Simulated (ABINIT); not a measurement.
Records of electronic-structure calculations.

### CdSiS3 (Pm-3m): zone-centre phonons

It takes space group Pm-3m (No. 221, cubic). The conventional cell has a = 4.469 Å, b = 4.469 Å, c = 4.469 Å, α = 90.00°, β = 90.00°, γ = 90.00°. Nearest to Cd lie 12 S at 3.16 Å. Nearest to Si lie 6 S at 2.23 Å. S has 2 Si at 2.23 Å and 4 Cd at 3.16 Å nearest. Farther neighbours and most contacts between anions are not listed.

```yaml
method: DFT LDA, scalar-relativistic, plane waves, PseudoDojo norm-conserving pseudopotentials
program: ABINIT 10.8.3
settings_of_one_run: cutoff 47 Ha, 6×6×6 k-mesh, nonlocal form spherical harmonics, methfessel-paxton occupations, smearing width 0.01 Ha, q point (0, 0, 0), tolvrs 1.00e-10
notes: The structure was built from a prototype and need not be the compound’s stable phase. In a metal the frequencies hang on the k mesh and the smearing, most of all near Kohn anomalies.
space_group_after_relaxation: Pm-3m
volume_per_atom: 17.8 Å³
highest_optical_zone_centre_mode_no_lo_to_term: 396.3 cm⁻¹
lowest_optical_zone_centre_mode: -197.2 cm⁻¹
imaginary_optical_modes_at_the_zone_centre_no_q_mesh_in_this_session: yes
```

At the LDA level the optical modes of CdSiS3 (Pm-3m) at the zone centre run from 197i to 396 cm⁻¹, so the structure is a saddle point, with 9 modes beyond 10i cm⁻¹ there. These are harmonic frequencies at zero temperature: anharmonic shifts and linewidths and thermal expansion are left out.

Wall times in the study that this comes from, which may hold more runs than are used here (ABINIT, LDA, CdSiS3, 5 atoms), on shared hosts:

| run | k-mesh | cutoff | hardware | runs | wall time |
| --- | --- | --- | --- | --- | --- |
| single point | 4×4×4 | 47 Ha | 4 MPI ranks of Arm Neoverse V1 | 1 | 52 s |
| relax cell and atoms | 4×4×4 | 46 Ha | 4 MPI ranks of Arm Neoverse V1 | 1 | 3.5 min |
| relax cell and atoms | 6×6×6 | 57 Ha | 4 MPI ranks of Arm Neoverse V1 | 1 | 5.5 min |
| single point | 6×6×6 | 47 Ha | 4 MPI ranks of Arm Neoverse V1 | 1 | 1.8 min |
| zone-centre linear response | 6×6×6 | 47 Ha | 4 MPI ranks of Arm Neoverse V1 | 1 | 11 min |
| zone-centre analysis | 6×6×6 | 47 Ha | 1 thread of Arm Neoverse V1 | 2 | 0.5 s each |

Each time is that of one step. Some steps read the files of earlier runs, which need not all be listed here.

[Host names and launcher messages were left out of these logs when they were recorded.]

[Logs are printed without paths, hosts, clocks, repeated set-up lines and the standing remarks that a program may print on its own settings, such as how far it seeks lower states.]

[Hosts, paths, dates, database ids (printed as entryN), source tags and the programs' standing remarks are cut or masked in the printed files.]
